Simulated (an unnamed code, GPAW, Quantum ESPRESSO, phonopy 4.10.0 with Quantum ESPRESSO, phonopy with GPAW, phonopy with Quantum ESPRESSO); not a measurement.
# LiSc (Pm-3m): modes at Γ in several programs

Wanted: relaxed cell and Γ modes of LiSc (Pm-3m), from more than one program.

Main program and level: Quantum ESPRESSO 7.5; DFT LDA, plane waves, GBRV ultrasoft pseudopotentials (first level).

The structure was built from a prototype and need not be the compound's stable phase.

## Step 1: The starting structure

Symmetry: Pm-3m, No. 221, cubic system. Conventional cell: a = 3.231 Å, b = 3.231 Å, c = 3.231 Å, α = 90.00°, β = 90.00°, γ = 90.00°. Nearest to Sc lie 8 Li at 2.80 Å. Nearest to Li lie 8 Sc at 2.80 Å. Farther neighbours are not listed.

## Step 2: A probe with smearing

A cheap run with smearing and empty bands tells whether the crystal has a gap, which sets the smearing width and the k meshes later on.

This step: DFT LDA, scalar-relativistic, plane waves, PAW; PAW set soft_1 (unnamed code).

Contents of input.yaml:

```yaml
crystal:
  lattice:
    - [3.23133, 0.0, 0.0]
    - [0.0, 3.23133, 0.0]
    - [0.0, 0.0, 3.23133]
  atoms:
    - { symbol: Sc, position: [0.5, 0.5, 0.5] }
    - { symbol: Li, position: [0.0, 0.0, 0.0] }
kpoints:
  mp_grid: { grid: [6, 6, 6] }
hamiltonian:
  xc: lda
  pseudopotentials: { kind: paw, paw: { folder: soft_1 }, xc_functional: pbe }
scf:
  occupations: { method: gaussian, width: 0.1 }
output:
  forces: true
  stress: true
  eigenvalues: true
```

On the command line:

```bash
$ dft run input.yaml --threads 2 --pin off --max-ram 5120MiB --backend cpu --events-out ev --progress --plain --runs-dir out
```

Numbers of over 12 decimals in the logs are rounded to 6 here.

The program printed:

```text
Engine: dft, aarch64-unknown-linux-gnu
Pseudopotentials: kind: paw
Pseudopotential: Sc, paw, valence charge 11, recommended cutoff 420 eV (normal), soft_1/Sc.paw
Pseudopotential: Li, paw, valence charge 3, recommended cutoff 420 eV (normal), soft_1/Li.paw
Functional definition: SPW92
  exchange = slater_x
  correlation = pw_c
Crystal: 2 atoms, lattice volume = 33.740 Å³
Basis set: ecut = 420 eV, 691 PW (Γ)
Bands: 11, of which v1, the nominal top of the filled ones, is band 7 counted from 1 (6 counted from 0)
Symmetry: 48 space group operations
Space group: Pm-3m (ITA 221), of the structure as read, at distance tolerance 3.2e-5 Å
k-points: 20 of 216
Non-local potential: Sc, projectors of the file, l = 0: 3, l = 1: 2, l = 2: 3, l = 3: 1
Non-local potential: Li, projectors of the file, l = 0: 3, l = 1: 2, l = 2: 1
PAW form: soft (Blöchl's): semilocal exchange-correlation on the pseudo side does not see the compensation charge
[...]
E_ewald      = -939.772679
  E_core_change = 0.304923  (= ΣΔE_core)
  E_smearing   = -0.012879  (= −TS)
  E_closure    = 0.000000  (closes the sum)
  Σ components = -2290.059720   (vs F -2290.059720, Δ=0.00e0)
--- Forces (eV/Å), atoms counted from 1 ---
  atom   1  Sc     0.00000000    -0.00000000     0.00000000
  atom   2  Li     0.00000000     0.00000000     0.00000000
  max |Σ_I F_I| component: 3.69e-29 eV/Å
--- Stress (GPa, compression-positive) ---
        7.892702      -0.000000       0.000000
       -0.000000       7.892702       0.000000
        0.000000       0.000000       7.892702
  P = ⅓ Tr σ = 7.8927 GPa (78.927 kbar)
--- Band table (eV; the first three rows and the last of 20) ---
  k-point 0: bands = [... 3 lower, -20.0397, -20.0397, 2.8755, 7.5207, 7.5207, 10.8973, 10.8973, 10.8973]
  k-point 1: bands = [... 3 lower, -20.0339, -20.0339, 3.2471, 7.5532, 7.6569, 10.3771, 10.3771, 10.9308]
  k-point 2: bands = [... 3 lower, -20.0225, -20.0225, 4.1584, 7.3483, 7.9542, 9.6367, 9.6367, 10.9987]
  k-point 19: bands = [... 3 lower, -20.2278, -20.2278, 6.5952, 6.5952, 6.5952, 11.7884, 11.7884, 13.1819]
[key lines of the parts left out:]
SCF converged after 7 iterations
Free energy (F): -2290.059720 eV
Fermi energy:    7.609157 eV
```

It took 0.39 s on 2 threads of Arm Neoverse V2, shared host; peak memory 0.26 GiB.

Worked out from the results:

* pressure: 7.893 GPa
* volume per atom: 16.87 Å³
* gap on the k-mesh: 0 eV

No gap opens on this mesh, so smearing is kept; the start stands at 7.9 GPa.

## Step 3: The level's own cell, Quantum ESPRESSO LDA

A level has its own equilibrium cell, which is sought here; levels that aren't relaxed below take the first one's cell. Plane waves with GBRV ultrasoft potentials: the basis doesn't move with the atoms and converges with the cutoff.

This step: DFT LDA, plane waves, GBRV ultrasoft pseudopotentials (Quantum ESPRESSO 7.5).

Contents of relax.py:

```python
import os
import numpy as np
from ase.io import read, write
from ase.calculators.espresso import Espresso, EspressoProfile
from ase.constraints import FixSymmetry
from ase.optimize import BFGS
from ase.filters import FrechetCellFilter

def calculator(label):
    return Espresso(profile=EspressoProfile(command='mpirun -n 2 pw.x -nk 2', pseudo_dir=os.path.abspath('pseudo')), directory=label,
                    pseudopotentials={'Sc': 'Sc.upf', 'Li': 'Li.upf'}, kpts=(14, 14, 14),
                    input_data=dict(ecutwfc=61.0, ecutrho=366.0, occupations='smearing', smearing='fd', degauss=0.00735, conv_thr=1e-10,
                                    mixing_beta=0.7, electron_maxstep=200, tprnfor=True, tstress=True))

atoms = read('POSCAR')
atoms.set_constraint(FixSymmetry(atoms, symprec=1e-3))
atoms.calc = calculator('relax')
opt = BFGS(FrechetCellFilter(atoms), trajectory='relax.traj')
if not opt.run(fmax=0.002, steps=80):
    raise RuntimeError('relaxation not converged')
print('cell', atoms.cell.cellpar().round(4), 'volume per atom', round(atoms.get_volume() / len(atoms), 4))
```

Contents of POSCAR:

```
Sc Li
 1.0000000000000000
     3.2313299999999998    0.0000000000000000    0.0000000000000000
     0.0000000000000000    3.2313299999999998    0.0000000000000000
     0.0000000000000000    0.0000000000000000    3.2313299999999998
 Sc  Li 
   1   1
Direct
  0.5000000000000000  0.5000000000000000  0.5000000000000000
  0.0000000000000000  0.0000000000000000  0.0000000000000000
```

On the command line:

```bash
$ python relax.py
```

The program printed:

```text
[clock times left out]
Step          Energy          fmax
BFGS:    0    -1477.075626        0.833277
BFGS:    1    -1477.103543        0.724539
BFGS:    2    -1477.195926        0.064080
BFGS:    3    -1477.196819        0.006630
BFGS:    4    -1477.196834        0.000072
cell [ 3.3967  3.3967  3.3967 90.     90.     90.    ] volume per atom 19.5944
```

The steps of the relaxation:

```csv
step,energy less that of the first step (eV),volume (Å³)
1,0.0000,33.74
2,-0.0279,34.35
3,-0.1203,38.69
4,-0.1212,39.14
5,-0.1212,39.19
```

```
conventional cell, symmetrised  before  after   change
                         a (Å)   3.231  3.397   +5.1 %
                         b (Å)   3.231  3.397   +5.1 %
                         c (Å)   3.231  3.397   +5.1 %
              volume (Å³/atom)   16.87  19.59  +16.1 %
```

The relaxed structure:

```
CELL_PARAMETERS angstrom
3.39667 0.00000 0.00000
0.00000 3.39667 0.00000
0.00000 0.00000 3.39667
ATOMIC_POSITIONS crystal
Sc 0.50000 0.50000 0.50000
Li 0.00000 0.00000 0.00000
```

Numbers from this step:

- volume per atom: 19.59 Å³

The cutoff is raised for this step, since the stress converges more slowly than the forces and a low one would shrink the cell.

## Step 4: Forces on displaced atoms, Quantum ESPRESSO LDA (own cell)

At the zone centre all cells move alike, so single atoms of the unit cell are moved, by 0.02 Å along the few directions that symmetry leaves unlike.

Contents of forces.py:

```python
import os
import numpy as np
from ase.io import read, write
from ase.calculators.espresso import Espresso, EspressoProfile
from glob import glob

def calculator(label):
    return Espresso(profile=EspressoProfile(command='mpirun -n 2 pw.x -nk 2', pseudo_dir=os.path.abspath('pseudo')), directory=label,
                    pseudopotentials={'Sc': 'Sc.upf', 'Li': 'Li.upf'}, kpts=(14, 14, 14),
                    input_data=dict(ecutwfc=45.0, ecutrho=270.0, occupations='smearing', smearing='fd', degauss=0.00735, conv_thr=1e-10,
                                    mixing_beta=0.7, electron_maxstep=200, tprnfor=True, tstress=False))

forces = []
for name in sorted(glob('POSCAR-*')):
    atoms = read(name, format='vasp')
    atoms.calc = calculator(name.replace('POSCAR', 'disp'))
    forces.append(atoms.get_forces())
    print(name, 'energy', round(atoms.get_potential_energy(), 6), 'eV  largest force', round(float(abs(forces[-1]).max()), 5), 'eV/A', flush=True)
np.save('forces.npy', np.array(forces))
```

Contents of POSCAR:

```
Sc Li
 1.0000000000000000
     3.3966748999999985    0.0000000000000000    0.0000000000000000
     0.0000000000000000    3.3966748999999985    0.0000000000000000
     0.0000000000000000    0.0000000000000000    3.3966748999999985
 Sc  Li 
   1   1
Direct
  0.5000000000000000  0.5000000000000000  0.5000000000000000
  0.0000000000000000  0.0000000000000000  0.0000000000000000
```

Contents of displace.py:

```python
import phonopy
from phonopy.interface.calculator import read_crystal_structure, write_supercells_with_displacements

cell, info = read_crystal_structure('POSCAR', interface_mode='vasp')
ph = phonopy.Phonopy(cell, supercell_matrix=[1, 1, 1], primitive_matrix='P')
ph.generate_displacements(distance=0.02)
write_supercells_with_displacements('vasp', ph.supercell, ph.supercells_with_displacements)
ph.save('phonopy_disp.yaml')
print(len(ph.supercells_with_displacements), 'displaced supercells of', len(ph.supercell), 'atoms')
```

On the command line:

```bash
$ python displace.py
$ python forces.py
```

The program printed:

```text
POSCAR-001 energy -1477.194288 eV  largest force 0.06084 eV/A
POSCAR-002 energy -1477.194297 eV  largest force 0.06086 eV/A
```

The largest force component is 0.061 eV/Å. The forces are taken at 45 Ry, well under the cutoff of the relaxation, so they carry a larger basis error.

## Step 5: From forces to phonons, Quantum ESPRESSO LDA (own cell)

Forces over shifts give the constants, symmetry fills in the rest, and the drift of the forces is removed so that the acoustic modes vanish at Γ.

Contents of phonons.py:

```python
import numpy as np
import phonopy

ph = phonopy.load('phonopy_disp.yaml', produce_fc=False, is_nac=False)
f = np.load('forces.npy')
ph.forces = f - f.mean(axis=1, keepdims=True)
ph.produce_force_constants()
ph.symmetrize_force_constants()
ph.run_qpoints([[0, 0, 0]])
print('THz', np.round(ph.qpoints.frequencies[0], 3))
ph.set_irreps([0, 0, 0], degeneracy_tolerance=0.05)
ph.show_irreps()
```

On the command line:

```bash
$ python phonons.py
```

The program printed:

```text
THz [ 0.     0.     0.    11.121 11.121 11.121]

-------------------------------
  Irreducible representations
-------------------------------
q-point: [0. 0. 0.]
Point group: m-3m
Point group at q-point: m-3m

Original rotation matrices:

     1         2         3         4         5         6
 --------  --------  --------  --------  --------  --------
  1  0  0  -1  0  0   0 -1  0   0  1  0  -1  0  0   1  0  0
  0  1  0   0 -1  0   1  0  0  -1  0  0   0 -1  0   0  1  0
  0  0  1   0  0 -1   0  0  1   0  0 -1   0  0  1   0  0 -1

     7         8         9        10        11        12
 --------  --------  --------  --------  --------  --------
  0  1  0   0 -1  0   1  0  0  -1  0  0   0 -1  0   0  1  0
 -1  0  0   1  0  0   0 -1  0   0  1  0  -1  0  0   1  0  0
  0  0  1   0  0 -1   0  0 -1   0  0  1   0  0 -1   0  0  1

    13        14        15        16        17        18
 --------  --------  --------  --------  --------  --------
 -1  0  0   1  0  0   0  1  0   0 -1  0   0  0  1   0  0 -1
  0  1  0   0 -1  0   1  0  0  -1  0  0   1  0  0  -1  0  0
  0  0 -1   0  0  1   0  0 -1   0  0  1   0  1  0   0 -1  0

    19        20        21        22        23        24
 --------  --------  --------  --------  --------  --------
  0  0  1   0  0 -1   0  0  1   0  0 -1   0  0  1   0  0 -1
  0 -1  0   0  1  0  -1  0  0   1  0  0   0  1  0   0 -1  0
  1  0  0  -1  0  0   0 -1  0   0  1  0  -1  0  0   1  0  0

    25        26        27        28        29        30
 --------  --------  --------  --------  --------  --------
  0  0 -1   0  0  1   0  0 -1   0  0  1   0  0 -1   0  0  1
  1  0  0  -1  0  0   0 -1  0   0  1  0  -1  0  0   1  0  0
  0 -1  0   0  1  0  -1  0  0   1  0  0   0  1  0   0 -1  0

    31        32        33        34        35        36
 --------  --------  --------  --------  --------  --------
  0  0 -1   0  0  1   0  1  0   0 -1  0   1  0  0  -1  0  0
[...]
37        38        39        40        41        42
 --------  --------  --------  --------  --------  --------
[...]
43        44        45        46        47        48
 --------  --------  --------  --------  --------  --------
[...]
Transformation matrix:

 1.000  0.000  0.000
 0.000  1.000  0.000
 0.000  0.000  1.000

Rotation matrices after transformation matrix:

     E         i        C4        S4       C4^2       sgh
 --------  --------  --------  --------  --------  --------
[...]
C4        S4       C4^2       sgh       C2        sgd
 --------  --------  --------  --------  --------  --------
[...]
C4^2       sgh       C2        sgd       C3        S6
 --------  --------  --------  --------  --------  --------
[...]
C2        sgd       C3        S6        C4        S4
 --------  --------  --------  --------  --------  --------
[...]
C3        S6        C2        sgd       C3        S6
 --------  --------  --------  --------  --------  --------
[...]
C4        S4        C3        S6        C4        S4
 --------  --------  --------  --------  --------  --------
[...]
0  1  0   0 -1  0   0  0  1   0  0 -1   0  0  1   0  0 -1
  1  0  0  -1  0  0   1  0  0  -1  0  0   0 -1  0   0  1  0

    C3        S6        C2        sgd       C3        S6
 --------  --------  --------  --------  --------  --------
  0 -1  0   0  1  0  -1  0  0   1  0  0   0 -1  0   0  1  0
  0  0  1   0  0 -1   0  0  1   0  0 -1   0  0 -1   0  0  1
 -1  0  0   1  0  0   0  1  0   0 -1  0   1  0  0  -1  0  0

    C2        sgd       C3        S6        C4        S4
 --------  --------  --------  --------  --------  --------
 -1  0  0   1  0  0   0  1  0   0 -1  0   1  0  0  -1  0  0
  0  0 -1   0  0  1   0  0 -1   0  0  1   0  0 -1   0  0  1
  0 -1  0   0  1  0  -1  0  0   1  0  0   0  1  0   0 -1  0

Character table:

  1 (  -0.000): T1u
    ( 3,   0.0) ( 3, 180.0) ( 1,   0.0) ( 1, 180.0) ( 1, 180.0) ( 1,   0.0)
    ( 1,   0.0) ( 1, 180.0) ( 1, 180.0) ( 1,   0.0) ( 1, 180.0) ( 1,   0.0)
    ( 1, 180.0) ( 1,   0.0) ( 1, 180.0) ( 1,   0.0) ( 0,   0.0) ( 0,   0.0)
    ( 1, 180.0) ( 1,   0.0) ( 0,   0.0) ( 0,   0.0) ( 1,   0.0) ( 1, 180.0)
    ( 0,   0.0) ( 0,   0.0) ( 1, 180.0) ( 1,   0.0) ( 0,   0.0) ( 0,   0.0)
    ( 1,   0.0) ( 1, 180.0) ( 0,   0.0) ( 0,   0.0) ( 1,   0.0) ( 1, 180.0)
    ( 0,   0.0) ( 0,   0.0) ( 1, 180.0) ( 1,   0.0) ( 0,   0.0) ( 0,   0.0)
    ( 1, 180.0) ( 1,   0.0) ( 0,   0.0) ( 0,   0.0) ( 1,   0.0) ( 1, 180.0)

  4 (  11.121): T1u
    ( 3,   0.0) ( 3, 180.0) ( 1,   0.0) ( 1, 180.0) ( 1, 180.0) ( 1,   0.0)
    ( 1,   0.0) ( 1, 180.0) ( 1, 180.0) ( 1,   0.0) ( 1, 180.0) ( 1,   0.0)
    ( 1, 180.0) ( 1,   0.0) ( 1, 180.0) ( 1,   0.0) ( 0,   0.0) ( 0,   0.0)
    ( 1, 180.0) ( 1,   0.0) ( 0,   0.0) ( 0,   0.0) ( 1,   0.0) ( 1, 180.0)
    ( 0,   0.0) ( 0,   0.0) ( 1, 180.0) ( 1,   0.0) ( 0,   0.0) ( 0,   0.0)
    ( 1,   0.0) ( 1, 180.0) ( 0,   0.0) ( 0,   0.0) ( 1,   0.0) ( 1, 180.0)
    ( 0,   0.0) ( 0,   0.0) ( 1, 180.0) ( 1,   0.0) ( 0,   0.0) ( 0,   0.0)
    ( 1, 180.0) ( 1,   0.0) ( 0,   0.0) ( 0,   0.0) ( 1,   0.0) ( 1, 180.0)
```

Numbers from this step:

- highest optical zone-centre mode (no LO-TO term): 370.9 cm⁻¹
- lowest optical zone-centre mode: 370.9 cm⁻¹

No LO-TO term; unit eigenvectors of the mass-weighted matrix. The modes at Γ (shares of kinetic energy by element, %):

| mode | frequency (cm⁻¹) | symmetry | Sc % | Li % |
| --- | --- | --- | --- | --- |
| 1 | 0.0 | T1u | 87 | 13 |
| 2 | 0.0 | T1u | 87 | 13 |
| 3 | 0.0 | T1u | 87 | 13 |
| 4 | 370.9 | T1u | 13 | 87 |
| 5 | 370.9 | T1u | 13 | 87 |
| 6 | 370.9 | T1u | 13 | 87 |

Displacements in mode 6 (370.9 cm⁻¹), the largest set to 1:
```
Sc1  0.00  0.00 -0.15
Li2  0.00  0.00  1.00
```

The lowest optical mode at Γ lies at 371 cm⁻¹.

## Step 6: Displaced cells, GPAW LDA

Plane waves don't move with the atoms and converge with the cutoff; the PAW setups add fixed atomic parts.

This step: DFT LDA, scalar-relativistic, plane waves, GPAW PAW setups (GPAW 26.7.0).

Contents of forces.py:

```python
import os
import numpy as np
from ase.io import read, write
from gpaw import GPAW, PW, FermiDirac
from glob import glob
from ase.parallel import parprint, world

def calculator(label):
    return GPAW(mode=PW(650), xc='LDA', kpts={'size': (12, 12, 12), 'gamma': True}, occupations=FermiDirac(0.1),
                convergence={'forces': 1e-4, 'density': 1e-7}, maxiter=200, txt=label + '.txt')

forces = []
for name in sorted(glob('POSCAR-*')):
    atoms = read(name, format='vasp')
    atoms.calc = calculator(name.replace('POSCAR', 'disp'))
    forces.append(atoms.get_forces())
    parprint(name, 'energy', round(atoms.get_potential_energy(), 6), 'eV  largest force', round(float(abs(forces[-1]).max()), 5), 'eV/A', flush=True)
if world.rank == 0:
    np.save('forces.npy', np.array(forces))
```

POSCAR is that of step 4.

displace.py is that of step 4.

On the command line:

```bash
$ python displace.py
$ mpirun -n 2 gpaw python forces.py
```

The program printed:

```text
POSCAR-001 energy -6.7568 eV  largest force 0.06135 eV/A
POSCAR-002 energy -6.7568 eV  largest force 0.06135 eV/A
```

Numbers from this step:

```yaml
net_force_left_over_by_displaced_cell: 0, 0 eV/Å
```

The largest force component is 0.061 eV/Å.

[end of part 1 of 2]

[Host names and launcher messages were left out of these logs when they were recorded.]

[Logs are printed without paths, hosts, clocks, repeated set-up lines and the standing remarks that a program may print on its own settings, such as how far it seeks lower states.]

[Hosts, paths, dates, database ids (printed as entryN), source tags and the programs' standing remarks are cut or masked in the printed files.]
